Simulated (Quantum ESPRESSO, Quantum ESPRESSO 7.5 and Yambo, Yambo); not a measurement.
## A GW chain in Yambo: GeH (chair-type functionalised monolayer)

Wanted: ground state, empty states, screening and self-energy for GeH (chair-type functionalised monolayer).

Method: PBE and many-body steps on it, plane waves, in Quantum ESPRESSO 7.5 and Yambo 5.3.0.

## 1. Set-up

The cell holds 4 atoms: 2 Ge and 2 H. Its edges and angles: a = 4.071 Å, b = 4.071 Å, c = 17.000 Å, α = 90.0°, β = 90.0°, γ = 120.0°. Vacuum lies along c.

The structure was relaxed with PBE. The runs that relaxed it are not among those shown.

## 2. Ground state

This step: Quantum ESPRESSO 7.5; DFT, PBE, plane waves, norm-conserving pseudopotentials.

The ground-state density comes first.

Contents of pw.in:

```
&control
  calculation = 'scf'
  prefix = 'x'
  outdir = 'o'
  pseudo_dir = 'pseudo'
/
&system
  ibrav = 0
  nat = 4
  ntyp = 2
  ecutwfc = 116.0
  nbnd = 29
  force_symmorphic = .true.
/
&electrons
  conv_thr = 1e-10
  electron_maxstep = 80
  mixing_beta = 0.5
/
ATOMIC_SPECIES
  Ge 72.63 Ge.upf
  H 1.008 H.upf
CELL_PARAMETERS angstrom
  4.0708848537 0.0000000001 0.0000000000
  -2.0354424269 3.5254896992 0.0000000000
  0.0000000000 0.0000000000 17.0000000000
ATOMIC_POSITIONS crystal
  Ge 0.3333333333 0.6666666667 0.5216105840
  Ge 0.6666666667 0.3333333333 0.4783894160
  H 0.3333333333 0.6666666667 0.6128565588
  H 0.6666666667 0.3333333333 0.3871434412
K_POINTS automatic
  9 9 1 0 0 0
```

Run with:

```
$ OMP_NUM_THREADS=1 mpirun -n 8 pw.x -nk 8 -in pw.in > pw.out
```

What it wrote:

```text
Program PWSCF v.7.5 starts

     This program is part of the open-source Quantum ESPRESSO suite
     for quantum simulation of materials; please cite
         "P. Giannozzi et al., J. Phys.:Condens. Matter 21 395502 (2009);
         "P. Giannozzi et al., J. Phys.:Condens. Matter 29 465901 (2017);
         "P. Giannozzi et al., J. Chem. Phys. 152 154105 (2020);
     in publications or presentations arising from this work. More details at
     Message from routine setup:
     using ibrav=0 with symmetry is DISCOURAGED, use correct ibrav instead

     G-vector sticks info

     bravais-lattice index     =            0
     lattice parameter (alat)  =       7.6929  a.u.
     unit-cell volume          =    1646.4699 (a.u.)^3
     number of atoms/cell      =            4
     number of atomic types    =            2
     number of electrons       =        46.00
     number of Kohn-Sham states=           29
     kinetic-energy cutoff     =     116.0000  Ry
     charge density cutoff     =     464.0000  Ry
     scf convergence threshold =      1.0E-10
     mixing beta               =       0.5000
     number of iterations used =            8  plain     mixing
     Exchange-correlation= PBE
                           (   1   4   3   4   0   0   0)

     celldm(1)=   7.692857  celldm(2)=   0.000000  celldm(3)=   0.000000
     celldm(4)=   0.000000  celldm(5)=   0.000000  celldm(6)=   0.000000

     crystal axes: (cart. coord. in units of alat)
               a(1) = (   1.000000   0.000000   0.000000 )
               a(2) = (  -0.500000   0.866025   0.000000 )
               a(3) = (   0.000000   0.000000   4.175996 )

     reciprocal axes: (cart. coord. in units 2 pi/alat)
               b(1) = (  1.000000  0.577350 -0.000000 )
               b(2) = ( -0.000000  1.154701  0.000000 )
               b(3) = (  0.000000 -0.000000  0.239464 )
     Pseudo is Norm-conserving + core correction, Zval = 22.0
     Generated using ONCVPSP code by D. R. Hamann
     Using radial grid of 1560 points,  6 beta functions with:
     Pseudo is Norm-conserving, Zval =  1.0
     Generated using ONCVPSP code by D. R. Hamann
     Using radial grid of 1166 points,  3 beta functions with:
     Ge               22.00    72.63000     Ge( 1.00)
     H                 1.00     1.00800     H ( 1.00)

     12 Sym. Ops., with inversion, found

   Cartesian axes

     site n.     atom                  positions (alat units)
         1        Ge     tau(   1) = (  -0.0000000   0.5773503   2.1782439  )
         2        Ge     tau(   2) = (   0.5000000   0.2886751   1.9977524  )
         3        H      tau(   3) = (  -0.0000000   0.5773503   2.5592867  )
         4        H      tau(   4) = (   0.5000000   0.2886751   1.6167096  )

     number of k points=    12
                       cart. coord. in units 2pi/alat
        k(    1) = (   0.0000000   0.0000000   0.0000000), wk =   0.0246914
        k(    2) = (  -0.0000000   0.1283001   0.0000000), wk =   0.1481481
        k(    3) = (  -0.0000000   0.2566001   0.0000000), wk =   0.1481481
        k(    4) = (  -0.0000000   0.3849002   0.0000000), wk =   0.1481481
        k(    5) = (  -0.0000000   0.5132002   0.0000000), wk =   0.1481481
        k(    6) = (   0.1111111   0.1924501   0.0000000), wk =   0.1481481
        k(    7) = (   0.1111111   0.3207501   0.0000000), wk =   0.2962963
        k(    8) = (   0.1111111   0.4490502   0.0000000), wk =   0.2962963
        k(    9) = (   0.1111111   0.5773503   0.0000000), wk =   0.1481481
        k(   10) = (   0.2222222   0.3849002   0.0000000), wk =   0.1481481
        k(   11) = (   0.2222222   0.5132002   0.0000000), wk =   0.2962963
        k(   12) = (   0.3333333   0.5773503   0.0000000), wk =   0.0493827

     Dense  grid:   277967 G-vectors     FFT dimensions: (  54,  54, 225)

     Initial potential from superposition of free atoms

     starting charge      45.9983, renormalised to      46.0000
     Starting wfcs are   28 randomized atomic wfcs +    1 random wfcs

     per-process dynamical memory:   185.2 Mb

     Self-consistent Calculation

     iteration #  1     ecut=   116.00 Ry     beta= 0.50

     Threshold (ethr) on eigenvalues was too large:
     Diagonalizing with lowered threshold

     total energy              =   -1120.88443553 Ry
     estimated scf accuracy    <       0.13457470 Ry

     iteration #  2     ecut=   116.00 Ry     beta= 0.50

     total energy              =   -1120.88362212 Ry
     estimated scf accuracy    <       0.01861513 Ry

     iteration #  3     ecut=   116.00 Ry     beta= 0.50

     total energy              =   -1120.88506149 Ry
     estimated scf accuracy    <       0.00028265 Ry

     iteration #  4     ecut=   116.00 Ry     beta= 0.50

     total energy              =   -1120.88508326 Ry
     estimated scf accuracy    <       0.00004420 Ry

     iteration #  5     ecut=   116.00 Ry     beta= 0.50

     total energy              =   -1120.88508683 Ry
     estimated scf accuracy    <       0.00000088 Ry

     iteration #  6     ecut=   116.00 Ry     beta= 0.50

     total energy              =   -1120.88508701 Ry
     estimated scf accuracy    <       0.00000006 Ry

     iteration #  7     ecut=   116.00 Ry     beta= 0.50

     total energy              =   -1120.88508702 Ry
     estimated scf accuracy    <          4.8E-09 Ry

     iteration #  8     ecut=   116.00 Ry     beta= 0.50

     total energy              =   -1120.88508703 Ry
     estimated scf accuracy    <          1.6E-10 Ry

     iteration #  9     ecut=   116.00 Ry     beta= 0.50

     End of self-consistent calculation

          k = 0.0000 0.0000 0.0000 ( 34725 PWs)   bands (ev):

  -165.0924-165.0908-112.2398-112.2398-112.2310-112.2310-112.1932-112.1927
   -26.0877 -26.0877 -26.0220 -26.0220 -25.9950 -25.9469 -25.8569 -25.8569
   -25.8402 -25.8402 -13.1279  -8.2700  -4.5254  -2.0911  -2.0911  -1.0819
     1.7735   2.0455   2.0455   2.2589   3.2625

          k =-0.0000 0.1283 0.0000 ( 34697 PWs)   bands (ev):

  -165.0924-165.0909-112.2399-112.2396-112.2313-112.2310-112.1932-112.1927
   -26.0939 -26.0916 -26.0166 -26.0128 -25.9971 -25.9442 -25.8657 -25.8646
   -25.8344 -25.8329 -13.0032  -8.2857  -4.5360  -3.3567  -2.3488   0.0220
     1.8120   1.9049   2.5005   2.5363   3.4339

          k =-0.0000 0.2566 0.0000 ( 34731 PWs)   bands (ev):

  -165.0923-165.0910-112.2400-112.2391-112.2319-112.2308-112.1931-112.1927
   -26.1051 -26.0970 -26.0168 -25.9966 -25.9944 -25.9347 -25.8788 -25.8732
   -25.8305 -25.8238 -12.6374  -8.4263  -4.7491  -4.5389  -2.8572   0.2472
     2.1732   2.3102   3.2626   3.4891   3.5529

          k =-0.0000 0.3849 0.0000 ( 34745 PWs)   bands (ev):

     [... further k-points ...]

     highest occupied, lowest unoccupied level (ev):    -2.0911   -1.0819

!    total energy              =   -1120.88508703 Ry
     estimated scf accuracy    <          3.9E-11 Ry

     The total energy is the sum of the following terms:
     one-electron contribution =   -3072.76774460 Ry
     hartree contribution      =    1503.98617189 Ry
     xc contribution           =    -111.50925547 Ry
     ewald contribution        =     559.40574115 Ry

     convergence has been achieved in   9 iterations

     XML data file, charge density, pseudopotentials, collected wavefunctions

=------------------------------------------------------------------------------=
   JOB DONE.
=------------------------------------------------------------------------------=
```

It took 43 s on 8 MPI ranks of Arm Neoverse V1, shared host; peak memory 2.2 GiB; 5.7 min of CPU time.

This step gave:

* total energy: -15250.4185 eV
* gap: 1.009 eV
* k of the valence top: 0, 0, 0
* k of the conduction bottom: 0, 0, 0
* least direct gap: 1.009 eV

The gap is direct, at Γ.

## 3. Empty states on the mesh, 6×6×1 mesh, 92 bands

The sums over transitions need many empty states on a uniform mesh; this step solves for them.

pw.in: that of step 2 with these lines changed.

```diff
@@ -1,3 +1,3 @@
 &control
-  calculation = 'scf'
+  calculation = 'nscf'
   prefix = 'x'
@@ -11,3 +11,3 @@
   ecutwfc = 116.0
-  nbnd = 29
+  nbnd = 92
   force_symmorphic = .true.
@@ -15,5 +15,6 @@
 &electrons
-  conv_thr = 1e-10
+  conv_thr = 1e-9
   electron_maxstep = 80
-  mixing_beta = 0.5
+  diago_full_acc = .true.
+  diago_thr_init = 5e-6
 /
@@ -32,2 +33,2 @@
 K_POINTS automatic
-  9 9 1 0 0 0
+  6 6 1 0 0 0
```

Run with:

```
$ OMP_NUM_THREADS=1 mpirun -n 8 pw.x -nk 4 -in pw.in > pw.out
```

What it wrote:

```text
[banner, memory and clock lines left out]
Program PWSCF v.7.5 starts

     Atomic positions and unit cell read from directory:
     o/x.save/

     Message from routine setup:
     using ibrav=0 with symmetry is DISCOURAGED, use correct ibrav instead

     bravais-lattice index     =            0
     lattice parameter (alat)  =       7.6929  a.u.
     unit-cell volume          =    1646.4699 (a.u.)^3
     number of atoms/cell      =            4
     number of atomic types    =            2
     number of electrons       =        46.00
     number of Kohn-Sham states=           92
     kinetic-energy cutoff     =     116.0000  Ry
     charge density cutoff     =     464.0000  Ry
     Exchange-correlation= PBE
                           (   1   4   3   4   0   0   0)

     celldm(1)=   7.692857  celldm(2)=   0.000000  celldm(3)=   0.000000
     celldm(4)=   0.000000  celldm(5)=   0.000000  celldm(6)=   0.000000

     crystal axes: (cart. coord. in units of alat)
               a(1) = (   1.000000   0.000000   0.000000 )
               a(2) = (  -0.500000   0.866025   0.000000 )
               a(3) = (   0.000000   0.000000   4.175996 )

     reciprocal axes: (cart. coord. in units 2 pi/alat)
               b(1) = (  1.000000  0.577350 -0.000000 )
               b(2) = ( -0.000000  1.154701  0.000000 )
               b(3) = (  0.000000 -0.000000  0.239464 )
     Pseudo is Norm-conserving + core correction, Zval = 22.0
     Generated using ONCVPSP code by D. R. Hamann
     Using radial grid of 1560 points,  6 beta functions with:
     Pseudo is Norm-conserving, Zval =  1.0
     Generated using ONCVPSP code by D. R. Hamann
     Using radial grid of 1166 points,  3 beta functions with:
     Ge               22.00    72.63000     Ge( 1.00)
     H                 1.00     1.00800     H ( 1.00)

     12 Sym. Ops., with inversion, found

   Cartesian axes

     site n.     atom                  positions (alat units)
         1        Ge     tau(   1) = (  -0.0000000   0.5773503   2.1782439  )
         2        Ge     tau(   2) = (   0.5000000   0.2886751   1.9977524  )
         3        H      tau(   3) = (  -0.0000000   0.5773503   2.5592867  )
         4        H      tau(   4) = (   0.5000000   0.2886751   1.6167096  )

     number of k points=     7
                       cart. coord. in units 2pi/alat
        k(    1) = (   0.0000000   0.0000000   0.0000000), wk =   0.0555556
        k(    2) = (  -0.0000000   0.1924501   0.0000000), wk =   0.3333333
        k(    3) = (  -0.0000000   0.3849002   0.0000000), wk =   0.3333333
        k(    4) = (   0.0000000  -0.5773503   0.0000000), wk =   0.1666667
        k(    5) = (   0.1666667   0.2886751   0.0000000), wk =   0.3333333
        k(    6) = (   0.1666667   0.4811252   0.0000000), wk =   0.6666667
        k(    7) = (   0.3333333   0.5773503   0.0000000), wk =   0.1111111

     Dense  grid:   277967 G-vectors     FFT dimensions: (  54,  54, 225)

     The potential is recalculated from file :
     o/x.save/charge-density

     Starting wfcs are   28 randomized atomic wfcs +   64 random wfcs

     Band Structure Calculation

     End of band structure calculation

          k = 0.0000 0.0000 0.0000 ( 34725 PWs)   bands (ev):

  -165.0924-165.0908-112.2398-112.2398-112.2310-112.2310-112.1932-112.1927
   -26.0877 -26.0877 -26.0219 -26.0219 -25.9950 -25.9469 -25.8568 -25.8568
   -25.8402 -25.8402 -13.1278  -8.2700  -4.5254  -2.0911  -2.0911  -1.0819
     1.7735   2.0456   2.0456   2.2589   3.2625   3.5817   5.2223   5.3784
[...]
23.8086  24.0396  24.0566  24.0616

          k =-0.0000 0.1925 0.0000 ( 34733 PWs)   bands (ev):

  -165.0923-165.0909-112.2399-112.2393-112.2315-112.2309-112.1931-112.1927
[...]
22.6392  23.0465  23.0983  23.8705

          k =-0.0000 0.3849 0.0000 ( 34745 PWs)   bands (ev):

  -165.0921-165.0911-112.2402-112.2383-112.2327-112.2306-112.1930-112.1927
[...]
20.2642  20.3884  20.7876  21.0256  21.2860  21.4056  21.4343  21.9127
    22.0525  22.2533  22.3111  22.4107  22.6276  22.6701  23.5140  23.7287
    23.8135  24.2506  24.5446  24.9983

          k = 0.0000-0.5774 0.0000 ( 34740 PWs)   bands (ev):

     [... further k-points ...]

     highest occupied, lowest unoccupied level (ev):    -2.0911   -1.0819

     XML data file, pseudopotentials, collected wavefunctions
```

Run time: 31 s. Hardware: 8 MPI ranks; peak memory 1.8 GiB; 4.2 min of CPU time.

Numbers from this step:

| Quantity | Value |
| --- | --- |
| gap | 1.009 eV |
| k of the valence top | 0, 0, 0 |
| k of the conduction bottom | 0, 0, 0 |
| least direct gap | 1.009 eV |
| k points computed | 7 |
| lowest point of the top converged band, above the valence top | 25.96 eV |

On this mesh the gap is 1.009 eV.

## 4. Conversion and set-up

This step: Yambo 5.3.0; conversion and set-up on PBE, plane waves, norm-conserving pseudopotentials.

The states are converted to the many-body program's format and the q mesh is built.

Run with:

```
$ (cd o/x.save; p2y > p2y.log; mv SAVE ../..); yambo > setup.log
```

What it wrote:

```text
 Yambo, version 5.3.0

 [02] CORE Variables Setup
 =========================

  [02.01] Unit cells
  ==================

  Cell kind             :  HCP
  Atoms in the cell     :  Ge  H
  number of Ge atoms    :  2
  number of H  atoms    :  2

  List of atomic masses
  Mass of Ge    :  72.63000
  Mass of H     :  1.008000

  List of atomic coordinates    : [cc]
  Ge1       : -0.44763E-09   4.4415       16.757      order 1
  Ge2       :   3.84643   2.22074  15.36842  order 2
  H1       : -0.44763E-09   4.4415       19.688      order 3
  H2       :   3.84643   2.22074  12.43712  order 4

  Alat factors          :   7.69286   6.66221  32.12534 [a.u.]
  Direct lattice volume :   1646.47    [a.u.]
  Direct lattice vectors:  A[ 1 ]  A[ 2 ]  A[ 3 ]
   A[ 1 ]:   1.0000      0.28365E-10   0.0000      [iru]
    7.6929      0.18897E-09   0.0000      [cc]
   A[ 2 ]: -0.500000  1.000000  0.000000  [iru]
  -3.846429  6.662210  0.000000  [cc]
   A[ 3 ]:  0.000000  0.000000  1.000000  [iru]
    0.00000   0.00000  32.12534  [cc]

  Recip. lattice volume :  0.150656 [a.u.]
  Recip. lattice vectors:  B[ 1 ]  B[ 2 ]  B[ 3 ]
   B[ 1 ]:  1.000000  0.500000  0.000000  [iku]
   0.816756  0.471554 -0.000000  [cc]
   B[ 2 ]: -0.28365E-10   1.0000       0.0000      [iku]
  -0.23167E-10  0.94311       0.0000      [cc]
   B[ 3 ]:  0.000000  0.000000  1.000000  [iku]
   0.000000 -0.000000  0.195583  [cc]

  [02.02] Symmetries
  ==================

  Inversion symmetry    : yes
  Spatial inversion     : yes
  Inversion index       :   7
  K-space Time-reversal : no
  Magnetic symmetries   : no
  Group table correct   : yes
  Symmetries units      :  [cc]

   [S  1]:   1.0000      0.22324E-26   0.0000     -0.53371E-16   1.0000       0.0000       0.0000       0.0000       1.0000
   [S  2]:   1.0000      0.49129E-10   0.0000      0.28365E-10  -1.0000       0.0000       0.0000       0.0000      -1.0000
   [S  3]: -0.500000  0.866025  0.000000 -0.866025 -0.500000  0.000000  0.000000  0.000000  1.000000
[...]
[S 11]:  0.500000  0.866025  0.000000  0.866025 -0.500000  0.000000  0.000000  0.000000  1.000000
   [S 12]:  0.500000 -0.866025  0.000000 -0.866025 -0.500000  0.000000  0.000000  0.000000  1.000000

  [02.03] Reciprocal space
  ========================

  nG shells         :  11768
  nG charge         :  277967
  nG WFs            :   39839
  nC WFs            :   34773
  G-vecs. in first 80 shells:  [ Number ]
     1    3    5    7    9   15   27   29   41
    53   55   67   79   81   93   95  101  113
   125  137  149  151  163  175  181  193  205
[...]
787   811   823   835   837   849   861   885
  ...
  Shell energy in first 80 shells:  [ mHa ]
[...]
3648.48      3677.10      3691.55      3748.78      3801.64      4002.54      4021.67      4050.28      4079.05
[...]
K/Q-points units:
  rlu = crystal or reduced units; cc = cartesian coordinates; iku = interal k-units

  K [1]          [rlu]:  0.000000  0.000000  0.000000
         WF components:   34725
  K [2]          [rlu]: -0.15889E-26  0.16667       0.0000
         WF components:   34733
  K [3]          [rlu]: -0.31778E-26  0.33333       0.0000
         WF components:   34745
  K [4]          [rlu]:  0.46858E-26 -0.50000       0.0000
         WF components:   34740
  K [5]          [rlu]:  0.166667  0.166667  0.000000
         WF components:   34759
  K [6]          [rlu]:  0.166667  0.333333  0.000000
         WF components:   34750
  K [7]          [rlu]:  0.333333  0.333333  0.000000
         WF components:   34773

  [02.05] Energies & Occupations
  ==============================

  [X] === General ===
  [X] Electronic Temperature                        :  0.000000  0.000000 [eV K]
  [X] Bosonic    Temperature                        :  0.000000  0.000000 [eV K]
  [X] Finite Temperature mode                       : no
  [X] El. density                                   :  0.18854E+24 [cm-3]
  [X] Fermi Level                                   : -2.091056 [eV]

  [X] === Gaps and Widths ===
  [X] Conduction Band Min                           :  1.009180 [eV]
  [X] Valence Band Max                              :  0.000000 [eV]
  [X] Filled Bands                                  :  23
  [X] Empty Bands                                   :   24   92
  [X] Direct Gap                                    :  1.009180 [eV]
  [X] Direct Gap localized at k                     :  1
  [X] Indirect Gap                                  :  1.009180 [eV]
  [X] Indirect Gap between kpts                     :  1  1
  [X] Last valence band width                       :  3.002854 [eV]
  [X] 1st conduction band width                     :  3.376296 [eV]

  E @ K [1]:  [eV]
  -163.0013 -162.9997 -110.1487 -110.1487 -110.1399 -110.1399 -110.1021 -110.1016
[...]
occ @ K [1]
[...]
E @ K [2]:  [eV]
[...]
occ @ K [2]
[...]
E @ K [3]:  [eV]
[...]
occ @ K [3]
[...]
E @ K [4]:  [eV]
[...]
occ @ K [4]
[...]
E @ K [5]:  [eV]
[...]
occ @ K [5]
[...]
E @ K [6]:  [eV]
[...]
occ @ K [6]
[...]
E @ K [7]:  [eV]
[...]
occ @ K [7]
[...]
0.000000  0.000000  0.000000  0.000000  0.000000  0.000000  0.000000  0.000000
   0.000000  0.000000  0.000000  0.000000  0.000000  0.000000  0.000000  0.000000

 [03] Transferred momenta grid and indexing
 ==========================================

 IBZ Q-points                                      :   7
 BZ  Q-points                                      :   36

 K/Q-points units:
 rlu = crystal or reduced units; cc = cartesian coordinates; iku = interal k-units

 Q [1]          [rlu]:  0.000000  0.000000  0.000000
 Q [2]          [rlu]: -0.10271E-16  0.16667       0.0000
 Q [3]          [rlu]: -0.20543E-16  0.33333       0.0000
 Q [4]          [rlu]:  0.30814E-16 -0.50000       0.0000
 Q [5]          [rlu]:  0.166667  0.166667  0.000000
 Q [6]          [rlu]:  0.166667  0.333333  0.000000
 Q [7]          [rlu]:  0.333333  0.333333  0.000000

  [03.01] X indexes
  =================

   [03.01.01] Sigma indexes
   ========================

 [06] Game Over & Game summary
```

(Continued in part 2 of 2.)

[Paths, hosts, dates, memory and timing lines, banners, echoed tables and standing remarks are left out of the program output.]

[Logs are printed without paths, hosts, clocks, repeated set-up lines and the standing remarks that a program may print on its own settings, such as how far it seeks lower states.]

[Runs of the session that timed out or met a known fault of the program may be left out.]

[Hosts, paths, dates, database ids (printed as entryN), source tags and the programs' standing remarks are cut or masked in the printed files.]
